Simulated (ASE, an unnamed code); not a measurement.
**Convergence of a linear-scaling basis for C(110) slab, H on the bottom face, stepped (108 atoms)**

Aim: test how closely localised support functions follow the reference on C(110) slab, H on the bottom face, stepped (108 atoms), and at what cost. A setting counts as converged where the r.m.s. difference of forces stays under 1 % of the r.m.s. force.

Calculated with the unnamed code; Kohn-Sham DFT, r2SCAN+D3(BJ), PAW (set soft_2), plane waves.

### 1. The structure

The cell holds 108 atoms: 84 C and 24 H. Cell: a = 10.089 Å, b = 10.701 Å, c = 14.673 Å, α = 90.0°, β = 90.0°, γ = 90.0°. It derives from C (diamond-structure). Diamond-structure C (a = 3.567 Å), (110) slab of 4 atomic planes, 4 x 3 surface cells, H on the broken bonds of the bottom face, 10 Å of vacuum; the top repeat layer removed from part of the cell (two steps); displaced by a Gaussian of 0.02 Å. Regions: slab, 84 atoms (84 C); hydrogen, 24 atoms (24 H). Vacuum lies along c.

What the set-up can't give: Beside vacuum, support functions can miss their usual error bounds without a warning. The main run has no spin polarisation, so any moments at edges, vacancies or dangling bonds can't form in it. The Brillouin zone is sampled at Γ only, in a cell whose shortest periodic width is 10 Å.

### 2. Plane-wave single point

This run is the reference for what follows, at a cutoff of 500 eV.

Input file input.yaml:

```yaml
crystal:
  lattice:
    - [10.089, 0.0, 0.0]
    - [0.0, 10.701, 0.0]
    - [0.0, 0.0, 14.67336]
  atoms:
    - { symbol: C, position: [0.87196, 0.17091, 0.40237] }
    - { symbol: C, position: [0.00066, 0.08152, 0.40105] }
    - { symbol: C, position: [0.99597, 0.00215, 0.48753] }
    - { symbol: C, position: [0.87532, 0.25287, 0.48788] }
    - { symbol: C, position: [0.87518, 0.16563, 0.57162] }
    - { symbol: C, position: [1.0e-05, 0.08638, 0.57301] }
    - { symbol: C, position: [0.99995, 0.00031, 0.65766] }
    - { symbol: C, position: [0.12378, 0.16504, 0.40056] }
    - { symbol: C, position: [0.25032, 0.08581, 0.40153] }
    - { symbol: C, position: [0.25207, 0.99929, 0.48953] }
    - { symbol: C, position: [0.12239, 0.25211, 0.48829] }
    - { symbol: C, position: [0.12324, 0.17155, 0.57431] }
    - { symbol: C, position: [0.24865, 0.08671, 0.57276] }
    - { symbol: C, position: [0.25011, 0.99884, 0.65971] }
    - { symbol: C, position: [0.12383, 0.25253, 0.65846] }
    - { symbol: C, position: [0.87714, 0.5017, 0.40278] }
    - { symbol: C, position: [0.00106, 0.4153, 0.40157] }
    - { symbol: C, position: [0.99851, 0.33287, 0.49041] }
    - { symbol: C, position: [0.87325, 0.58572, 0.48732] }
    - { symbol: C, position: [0.87288, 0.5008, 0.57493] }
    - { symbol: C, position: [0.99983, 0.41706, 0.57374] }
    - { symbol: C, position: [0.99867, 0.33538, 0.6555] }
    - { symbol: C, position: [0.37724, 0.16593, 0.401] }
    - { symbol: C, position: [0.49848, 0.0841, 0.40087] }
    - { symbol: C, position: [0.49795, 0.00144, 0.49027] }
    - { symbol: C, position: [0.37198, 0.2532, 0.48627] }
    - { symbol: C, position: [0.37437, 0.16997, 0.57271] }
    - { symbol: C, position: [0.4993, 0.08122, 0.57317] }
    - { symbol: C, position: [0.37422, 0.25035, 0.65738] }
    - { symbol: C, position: [0.12386, 0.4978, 0.4036] }
    - { symbol: C, position: [0.24842, 0.41324, 0.40102] }
    - { symbol: C, position: [0.24767, 0.33643, 0.48759] }
    - { symbol: C, position: [0.12476, 0.58727, 0.48645] }
    - { symbol: C, position: [0.1258, 0.50166, 0.57405] }
    - { symbol: C, position: [0.25101, 0.41823, 0.57369] }
    - { symbol: C, position: [0.25301, 0.33611, 0.66014] }
    - { symbol: C, position: [0.1243, 0.58414, 0.65952] }
    - { symbol: C, position: [0.87344, 0.83341, 0.40202] }
    - { symbol: C, position: [0.99751, 0.7503, 0.4034] }
    - { symbol: C, position: [0.00414, 0.6669, 0.48675] }
    - { symbol: C, position: [0.87613, 0.91776, 0.48814] }
    - { symbol: C, position: [0.87515, 0.83384, 0.57194] }
    - { symbol: C, position: [0.99882, 0.75194, 0.57031] }
    - { symbol: C, position: [0.99876, 0.66581, 0.66074] }
    - { symbol: C, position: [0.62577, 0.16876, 0.40049] }
    - { symbol: C, position: [0.74973, 0.08305, 0.40107] }
    - { symbol: C, position: [0.74858, 0.00034, 0.48645] }
    - { symbol: C, position: [0.62613, 0.24904, 0.48464] }
    - { symbol: C, position: [0.62588, 0.16177, 0.57122] }
    - { symbol: C, position: [0.7488, 0.08347, 0.57159] }
    - { symbol: C, position: [0.37442, 0.50248, 0.40191] }
    - { symbol: C, position: [0.50263, 0.42252, 0.39981] }
    - { symbol: C, position: [0.49802, 0.3332, 0.48671] }
    - { symbol: C, position: [0.37483, 0.58623, 0.48826] }
    - { symbol: C, position: [0.37648, 0.50012, 0.57362] }
    - { symbol: C, position: [0.49771, 0.41789, 0.57352] }
    - { symbol: C, position: [0.37573, 0.58313, 0.66006] }
    - { symbol: C, position: [0.12521, 0.83274, 0.40216] }
    - { symbol: C, position: [0.2517, 0.75177, 0.40071] }
    - { symbol: C, position: [0.25244, 0.66441, 0.4864] }
    - { symbol: C, position: [0.12255, 0.92042, 0.48852] }
    - { symbol: C, position: [0.12669, 0.83624, 0.57228] }
    - { symbol: C, position: [0.2509, 0.75329, 0.57243] }
    - { symbol: C, position: [0.24893, 0.66227, 0.65606] }
    - { symbol: C, position: [0.12552, 0.91163, 0.66036] }
    - { symbol: C, position: [0.62417, 0.49822, 0.40237] }
    - { symbol: C, position: [0.75087, 0.41843, 0.40099] }
    - { symbol: C, position: [0.75086, 0.33125, 0.48668] }
    - { symbol: C, position: [0.62457, 0.58291, 0.48611] }
    - { symbol: C, position: [0.62153, 0.49923, 0.57111] }
    - { symbol: C, position: [0.75007, 0.41588, 0.57419] }
    - { symbol: C, position: [0.37246, 0.83605, 0.40213] }
    - { symbol: C, position: [0.49738, 0.74964, 0.4017] }
    - { symbol: C, position: [0.49662, 0.66966, 0.48741] }
    - { symbol: C, position: [0.37554, 0.91596, 0.48567] }
    - { symbol: C, position: [0.37165, 0.83388, 0.57654] }
    - { symbol: C, position: [0.49811, 0.74825, 0.57454] }
    - { symbol: C, position: [0.37439, 0.91702, 0.65976] }
    [... 24 atom lines left out ...]
    - { symbol: H, position: [0.62509, 0.5557, 0.34049] }
    - { symbol: H, position: [0.74727, 0.359, 0.34115] }
    - { symbol: H, position: [0.3736, 0.89176, 0.34221] }
    - { symbol: H, position: [0.49842, 0.69224, 0.33854] }
    - { symbol: H, position: [0.62335, 0.89152, 0.34081] }
    - { symbol: H, position: [0.75033, 0.69184, 0.34051] }
kpoints:
  mp_grid: { grid: [1, 1, 1] }
hamiltonian:
  xc: r2scan
  dispersion: d3bj
scf:
  occupations: { method: gaussian, width: 0.025 }
output:
  forces: true
  populations: true
  dos:
    method: { smearing: { sigma: 0.08 } }
    de: 0.1
    projected:
      site_lists:
        C: [C]
        H: [H]
        hydrogen: [84, 85, 86, 87, 88, 89, 90, 91, 92, 93, 94, 95, 96, 97, 98, 99, 100, 101, 102, 103, 104, 105, 106, 107]
  eigenvalues: true
  write_density: true
  write_potential: true
  volumetric_format: npy
```

Command:

```sh
> dft run input.yaml --threads 8 --pin off --max-ram 15872MiB --backend cpu --events-out ev --progress --plain --runs-dir out
```

Numbers of over 12 decimals in the logs are rounded to 6 here.

The program printed:

```text
Warning: the engine holds no damping parameters fitted to this dispersion correction and functional, so the run takes those fitted to r2scan beside the three-body term, which d3bj leaves out (hamiltonian.dispersion, under Limitations)
Engine: dft, aarch64-unknown-linux-gnu
Pseudopotentials: kind: paw
Pseudopotential: C, paw, valence charge 4, recommended cutoff 500 eV (meta_gga), C.paw
Pseudopotential: H, paw, valence charge 1, recommended cutoff 500 eV (meta_gga), H.paw
Functional definition: r2SCAN
  parameter k0 = 0.174
  parameter k1 = 0.065
  parameter a1 = 4.9479
  exchange = r2scan_x(k0 = k0, k1 = k1, a1 = a1)
  correlation = r2scan_c
Crystal: 108 atoms, lattice volume = 1584.171 Å³
Basis set: ecut = 500 eV, 40291 PW (Γ), exchange–correlation on 300×320×432 points (64 copies of the dense FFT grid, shifted against one another)
Bands: 288, of which v1, the nominal top of the filled ones, is band 180 counted from 1 (179 counted from 0)
Symmetry: 1 space group operations
Space group: P1 (ITA 1), of the structure as read, at distance tolerance 1.2e-4 Å
k-points: 1
Non-local potential: C, projectors of the file, l = 0: 2, l = 1: 2, l = 2: 1
Non-local potential: H, projectors of the file, l = 0: 2, l = 1: 1
PAW form: soft (Blöchl's): semilocal exchange-correlation on the pseudo side does not see the compensation charge
PAW frozen core: C, regenerated for the run's functional (the file was generated under x = pbe(κ = 0.804, μ = 0.219515), c = pbe(β = 0.066725))
PAW one-centre angular grid: C, 302 points (default); XC on 239 of its mesh's 2573 points in the sphere
PAW one-centre angular grid: H, 302 points (default); XC on 160 Gauss nodes
Initial density: superposition of atomic densities (neutral atoms: chi_scale 0, normalization atom), corrected by the library's trained network
Initial wavefunctions: pseudopotential atomic-orbital guess
Functional: x = r2scan, c = r2scan; τ floored in thin density (d = 2e-4 eV/Å³)
SCF iter   1: F=—  HF=-21465.823401 eV  |F-HF|=—  |Δ(HF+E_count)|=         —  Δρ=1.43e-2  dr2=1.44e1  dr2_τ=1.34e1  ethr=1.77e-3  ⟨swp⟩=7.0  Hψ=1489  notcnv=0  defer=80
preconditioner: auto → LDOS  [insulator: Δε(μ)=0.085 eV  Ē_g=15.604 eV  σ=0.025 eV  W_gap=0.98  n_scr=244 (ndim 8)  ℏωp=17.7 eV  f_vac=0.527  D(μ)=4.92/eV (n_scr^D=10)  ε∞_Penn≈2.3  β→1.0]
SCF iter   2: F=—  HF=-21465.728056 eV  |F-HF|=—  |Δ(HF+E_count)|=   9.53e-2  Δρ=1.15e-2  dr2=6.04e0  dr2_τ=3.52e-1  ethr=1.77e-3  ⟨swp⟩=3.0  Hψ=505  notcnv=0  defer=100
SCF iter   3: F=—  HF=-21465.311718 eV  |F-HF|=—  |Δ(HF+E_count)|=   4.16e-1  Δρ=3.78e-3  dr2=5.09e-1  dr2_τ=4.48e-2  ethr=1.68e-3  ⟨swp⟩=2.0  Hψ=338  notcnv=0  defer=100
SCF iter   4: F=—  HF=-21465.295143 eV  |F-HF|=—  |Δ(HF+E_count)|=   1.66e-2  Δρ=1.52e-3  dr2=9.06e-2  dr2_τ=1.74e-3  ethr=1.41e-4  ⟨swp⟩=2.0  Hψ=260  notcnv=0  defer=100
SCF iter   5: F=—  HF=-21465.290608 eV  |F-HF|=—  |Δ(HF+E_count)|=   4.53e-3  Δρ=1.02e-3  dr2=3.65e-2  dr2_τ=6.64e-4  ethr=2.52e-5  ⟨swp⟩=2.0  Hψ=303  notcnv=0  defer=100
SCF iter   6: F=—  HF=-21465.288381 eV  |F-HF|=—  |Δ(HF+E_count)|=   2.23e-3  Δρ=7.61e-4  dr2=1.73e-2  dr2_τ=3.26e-4  ethr=1.01e-5  ⟨swp⟩=2.0  Hψ=298  notcnv=0  defer=100
SCF iter   7: F=—  HF=-21465.287515 eV  |F-HF|=—  |Δ(HF+E_count)|=   8.65e-4  Δρ=4.68e-4  dr2=5.44e-3  dr2_τ=8.42e-5  ethr=4.81e-6  ⟨swp⟩=2.0  Hψ=332  notcnv=0  defer=100
SCF iter   8: F=—  HF=-21465.287311 eV  |F-HF|=—  |Δ(HF+E_count)|=   2.05e-4  Δρ=3.11e-4  dr2=2.62e-3  dr2_τ=4.32e-5  ethr=1.51e-6  ⟨swp⟩=3.0  Hψ=375  notcnv=0  defer=100
SCF iter   9: F=—  HF=-21465.287279 eV  |F-HF|=—  |Δ(HF+E_count)|=   3.16e-5  Δρ=2.07e-4  dr2=1.23e-3  dr2_τ=1.30e-5  ethr=7.26e-7  ⟨swp⟩=2.0  Hψ=331  notcnv=0  defer=100
SCF iter  10: F=—  HF=-21465.287234 eV  |F-HF|=—  |Δ(HF+E_count)|=   4.55e-5  Δρ=1.52e-4  dr2=7.59e-4  dr2_τ=4.84e-6  ethr=3.43e-7  ⟨swp⟩=1.0  Hψ=188  notcnv=0  defer=100
[...]
SCF iter  13: F=—  HF=-21465.287310 eV  |F-HF|=—  |Δ(HF+E_count)|=   2.71e-6  Δρ=5.04e-5  dr2=8.04e-5  dr2_τ=7.97e-7  ethr=4.58e-8  ⟨swp⟩=1.0  Hψ=188  notcnv=0  defer=100
SCF iter  14: F=—  HF=-21465.287482 eV  |F-HF|=—  |Δ(HF+E_count)|=   1.71e-4  Δρ=3.18e-5  dr2=3.26e-5  dr2_τ=4.13e-7  ethr=2.23e-8  ⟨swp⟩=1.0  Hψ=288  notcnv=0  defer=100
SCF iter  15: F=—  HF=-21465.287482 eV  |F-HF|=—  |Δ(HF+E_count)|=   5.27e-7  Δρ=2.33e-5  dr2=1.70e-5  dr2_τ=2.92e-7  ethr=9.07e-9  ⟨swp⟩=2.0  Hψ=205  notcnv=0  defer=100
SCF iter  16: F=—  HF=-21465.287482 eV  |F-HF|=—  |Δ(HF+E_count)|=   5.34e-7  Δρ=1.65e-5  dr2=8.84e-6  dr2_τ=5.47e-8  ethr=4.71e-9  ⟨swp⟩=2.0  Hψ=247  notcnv=0  defer=100
SCF iter  17: F=—  HF=-21465.287482 eV  |F-HF|=—  |Δ(HF+E_count)|=   7.92e-8  Δρ=1.12e-5  dr2=4.18e-6  dr2_τ=5.98e-8  ethr=2.46e-9  ⟨swp⟩=2.0  Hψ=200  notcnv=0  defer=100
SCF iter  18: F=—  HF=-21465.287482 eV  |F-HF|=—  |Δ(HF+E_count)|=   2.45e-8  Δρ=7.35e-6  dr2=1.99e-6  dr2_τ=1.28e-8  ethr=1.16e-9  ⟨swp⟩=3.0  Hψ=352  notcnv=0  defer=100
SCF iter  19: F=—  HF=-21465.287482 eV  |F-HF|=—  |Δ(HF+E_count)|=   6.26e-8  Δρ=5.33e-6  dr2=9.20e-7  dr2_τ=9.81e-9  ethr=5.52e-10  ⟨swp⟩=2.0  Hψ=189  notcnv=0  defer=100
SCF iter  20: F=—  HF=-21465.287482 eV  |F-HF|=—  |Δ(HF+E_count)|=   4.28e-8  Δρ=3.63e-6  dr2=3.89e-7  dr2_τ=6.53e-9  ethr=2.56e-10  ⟨swp⟩=3.0  Hψ=330  notcnv=0  defer=100
SCF iter  21: F=—  HF=-21465.287482 eV  |F-HF|=—  |Δ(HF+E_count)|=   4.20e-8  Δρ=2.44e-6  dr2=1.82e-7  dr2_τ=2.36e-9  ethr=1.08e-10  ⟨swp⟩=3.0  Hψ=348  notcnv=0  defer=100
SCF iter  22: F=-21465.287482 eV  HF=-21465.287482 eV  |F-HF|=7.56e-8  |Δ(HF+E_count)|=   2.33e-8  Δρ=1.38e-6  dr2=5.88e-8  dr2_τ=6.93e-10  ethr=2.78e-11  ⟨swp⟩=36.0  Hψ=3631  notcnv=0
SCF 1 converged in 22 iterations: F = -21465.287482 eV  dr2 = 5.88e-8
  greatest PAW one-centre occupation: 0.682 electrons in one spin orbital (limit 2), on the C atom at site 43 (counted from 0), in its partial waves of l = 0
WARN: The output density's exchange-correlation potential varies sharply where the density is thin. Do not read a vacuum level from v_tot or v_xc, or from such a field of the output density. On a cell that repeats whose density bears no net charge and no dipole along the vacuum's axis use v_es (v_loc + v_h of the components); [...]
SCF converged after 22 iterations
Free energy (F): -21465.287482 eV
Harris-Foulkes:  -21465.287482 eV  (|F-HF|=7.56e-8)
Internal energy: -21465.259357 eV  (E = F + TS)
E sigma→0 (E₀):  -21465.273419 eV
Entropy (-TS):   -0.028125 eV (-0.260 meV/atom)
Fermi energy:    1.280109 eV
--- Per-component energies (eV) ---
  E_band       = -2851.188702
  E_kinetic    = 7880.886729
  E_local      = -123475.070159  (includes V_loc(G=0)·N_el)
  E_nonlocal   = 2251.210716
  E_hartree    = 58254.507528
  E_xc         = -4174.398671
  E_vxc        = -5779.201189  (∫ρ·V_xc dr)
  E_paw        = -8460.991715  (= ΣΔE_a)
  E_vpaw       = -552.348928  (= ΣTr[D̂ρ^β])
  E_aug_tail   = -0.012076  (compensation charges beyond the density's cutoff)
  E_vtau       = 314.318249  (kinetic-family band-sum trace: ∫τ·v_τ [+ j·A + Jᵃ·Aᵃ] dr)
  E_ewald      = 46265.862138
  E_disp       = -5.172852  (pairwise vdW)
  E_core_change = -2.080994  (= ΣΔE_core)
  E_smearing   = -0.028125  (= −TS)
  E_closure    = 0.000000  (closes the sum)
  Σ components = -21465.287482   (vs F -21465.287482, Δ=0.00e0)
--- Forces (eV/Å), atoms counted from 1 ---
  atom   1  C      1.42771166    -3.00992723    -0.22130433
  atom   2  C     -1.07284686     2.80316894     0.84442960
  atom   3  C      1.86946579    -0.79559839    -0.56281300
  atom   4  C     -0.60716841    -0.74094739     0.57993868
  atom   5  C     -0.10096880    -0.61292545    -0.64823566
  atom   6  C     -1.57516269     0.44986799     1.69367687
  atom   7  C      2.83451176    -3.63435442    -1.46540197
  atom   8  C      0.29068756     0.23161205     0.79540424
  atom   9  C      0.21683976     0.57287442     0.97608830
  atom  10  C     -1.11278573     0.68524088    -1.48102618
  atom  11  C      0.20900667     0.09572007    -0.57431139
  atom  12  C      0.91285049    -2.59469352     0.82185385
  atom  13  C      0.08806431     0.65732247     2.07238266
  atom  14  C      2.34932442    -4.05036301    -1.80442958
[...]
atom 107  H      0.11307821     0.50364083    -0.81900136
  atom 108  H      0.03267466     0.08179910     0.10354143
  max |Σ_I F_I| component: 8.01e-5 eV/Å
--- Band table (eV) ---
  k-point 0: bands = ["-20.6742", "-19.6821", "-19.6037", "-19.4323", [... 272 levels ...], "10.3202", "10.3321", "10.4012", "10.4578", "10.4785", "10.5206", "10.5529", "10.5754", "10.6021", "10.6355", "10.6624", "10.7104"]
--- Löwdin populations: 108 sites ---
  site symbol       q [e]
     0      C      4.1209
     1      C      4.1210
     2      C      3.9641
[...]
107      H      0.8363
  spilling = 0.006957 (of n_electrons = 360.000000)
```

The job ended after 46 s (8 threads of Arm Neoverse V1, shared host; peak memory 3.7 GiB; 5.8 min of CPU time).

The column dr2 measures how far the density is from self-consistency, as an energy; F and HF (Harris–Foulkes) agree once it is small.

The program notes that the exchange-correlation potential is rough where the density is thin. Further notices: dispersion damping borrowed.

Read from the output:

| Property | Result |
| --- | --- |
| free energy | -21465.2875 eV |
| free energy per atom | -198.7527 eV/atom |
| SCF cycles | 22 |
| r.m.s. force component | 1.553 eV/Å |
| longest force | 5.921 eV/Å |
| Fermi energy | 1.28 eV |
| levels partly filled by over 2 per cent | 3 |
| spilling of the projection | 0.006957 |

Neighbours are counted within 1.85 Å (C-C), 1.34 Å (C-H).

Length of the force by element and coordination:

```tsv
element	coordination	atoms	mean length of the force (eV/Å)	spread	least	most
C	all	84	2.70	1.37	0.619	5.92
C	2	6	5.11	0.342	4.61	5.61
C	3	18	3.82	1.54	0.898	5.92
C	4	60	2.12	0.778	0.619	4.24
H	all	24	0.610	0.415	0.0896	1.81
```

Löwdin charges by element and coordination (they lack the spilled electrons, 0.023 e an atom on average):

```tsv
element	coordination	atoms	mean charge (e)	spread	least	most
C	all	84	-0.0155	0.0675	-0.135	0.0614
C	2	6	-0.0173	0.0149	-0.045	0.0027
C	3	18	-9.0e-4	0.0258	-0.0416	0.0562
C	4	60	-0.0197	0.0779	-0.135	0.0614
H	all	24	0.159	0.0097	0.130	0.176
```

By region:

```tsv
region	atoms	mean length of the force (eV/Å)
slab	84	2.70
hydrogen	24	0.61
```

States in the cell by windows of 1 eV, zero at the Fermi level; the larger projections on atomic orbitals stand beside the total:

```tsv
from (eV)	to (eV)	total	C p	C s	H s	hydrogen
-18	-17	15.7	5.7	9.3	0.6	0.6
-17	-16	19.8	7.1	11.9	0.6	0.6
-16	-15	6.0	2.0	3.7	0.3	0.3
-15	-14	7.9	3.2	4.3	0.3	0.3
-14	-13	15.8	7.5	7.4	0.8	0.8
-13	-12	20.5	12.4	6.8	1.1	1.1
-12	-11	11.8	6.9	3.7	1.1	1.1
-11	-10	16.4	10.7	4.8	0.8	0.8
-10	-9	17.6	13.0	2.9	1.5	1.5
-9	-8	20.1	15.6	2.1	2.1	2.1
-8	-7	34.0	27.9	3.8	2.1	2.1
-7	-6	31.9	27.0	2.3	2.5	2.5
-6	-5	32.9	29.0	1.6	2.2	2.2
-5	-4	26.6	24.2	0.7	1.5	1.5
-4	-3	22.3	20.1	0.8	1.3	1.3
-3	-2	6.7	6.3	0.3	0.0	0.0
-2	-1	15.4	13.8	1.3	0.2	0.2
-1	0	14.3	12.6	1.3	0.2	0.2
0	1	15.6	13.2	2.0	0.2	0.2
1	2	3.6	3.0	0.5	0.0	0.0
2	3	12.5	9.3	1.3	0.7	0.7
3	4	8.0	1.4	0.9	2.3	2.3
4	5	9.9	1.4	1.0	2.4	2.4
```

The curve was stored every 0.100 eV, coarse against its broadening of 0.08 eV, so these counts are rough.

Between -22 and -18 eV lie 25 more states.

The levels nearest the highest filled one (over half full), pooled over k-points and spins:

```tsv
level less the highest filled one (eV)	occupation
-0.925	2
-0.761	2
-0.742	2
-0.237	2
-0.205	2
0	1.28
0.0139	0.669
0.0412	0.049
0.285	0
0.298	0
0.408	0
0.453	0
```

Planar average of the electrostatic potential energy along the normal, with the Fermi level as zero, after a running mean with a triangular window 4 Å wide at its base:

```tsv
height (Å)	potential energy (eV)
0.0	4.41
0.4	4.24
0.8	4.06
1.2	3.89
1.6	3.72
2.0	3.54
2.4	3.34
2.9	3.09
3.3	2.63
3.8	1.47
4.2	-0.14
4.6	-2.21
5.0	-4.47
5.4	-6.90
5.8	-9.04
6.2	-10.21
6.7	-10.99
7.1	-11.52
7.5	-11.15
7.9	-10.35
8.3	-9.60
8.7	-8.05
9.1	-5.77
9.5	-3.58
9.9	-1.28
10.3	1.12
10.7	2.95
11.3	4.45
11.7	5.11
12.1	5.34
12.5	5.29
12.9	5.15
13.3	4.99
13.7	4.82
14.1	4.64
14.5	4.47
```

Electrostatic potential energy in the cb plane at fractional x = 0.000, with atoms of C and H within 0.2 Å of it. With pseudopotentials it is smooth inside the atoms' cores, unlike the true potential.

Ten even steps from '0' (-60 eV) to '9' (7 eV), each cell a mean:
```
99999999999998899872148987214899999999999
99999999999999999988789998878999999999999
99999999999999999999999999999999999999999
99999999999999998899998899999999999999999
99999999999999874579986458999999999999999
99999999999999830058872006899999999999999
99999999999996441255464126657999999999999
99999999999985377750037776102899999999999
99999999999999899862148997214899999999999
99999999999999999987789998878999999999999
99999999999999999999999999999999999999999
99999999999999998899999899999999999999999
99999999999999875689987458999999999999999
99999999999999820168873005899999999999999
99999999999986541266464125547999999999999
99999999999984377761027775003899999999999
99999999999998899872137886215999999999999
99999999999999999987788998888999999999999
99999999999999999999999999999999999999999
99999999999999998899998889999999999999999
99999999999999875689986458999999999999999
99999999999999820168873005899999999999999
99999999999997431265464126557999999999999
99999999999985377750027775003899999999999
```
Columns run along c (14.7 Å; values clipped at the 3rd and 97th percentile), rows up along b (10.7 Å). Atoms in or near the plane, at fractional coordinates: C at (0.40, 0.08), C at (0.49, 0.00), C at (0.57, 0.09), C at (0.66, 0.00), C at (0.40, 0.42), C at (0.49, 0.33), C at (0.57, 0.42), C at (0.66, 0.34), C at (0.40, 0.75), C at (0.49, 0.67), C at (0.57, 0.75), C at (0.66, 0.67), H at (0.34, 0.02), H at (0.34, 0.36) and more.

(Part 1 of 2 ends here.)

[Logs are printed without paths, hosts, clocks, repeated set-up lines and the standing remarks that a program may print on its own settings, such as how far it seeks lower states.]

[Hosts, paths, dates, database ids (printed as entryN), source tags and the programs' standing remarks are cut or masked in the printed files.]
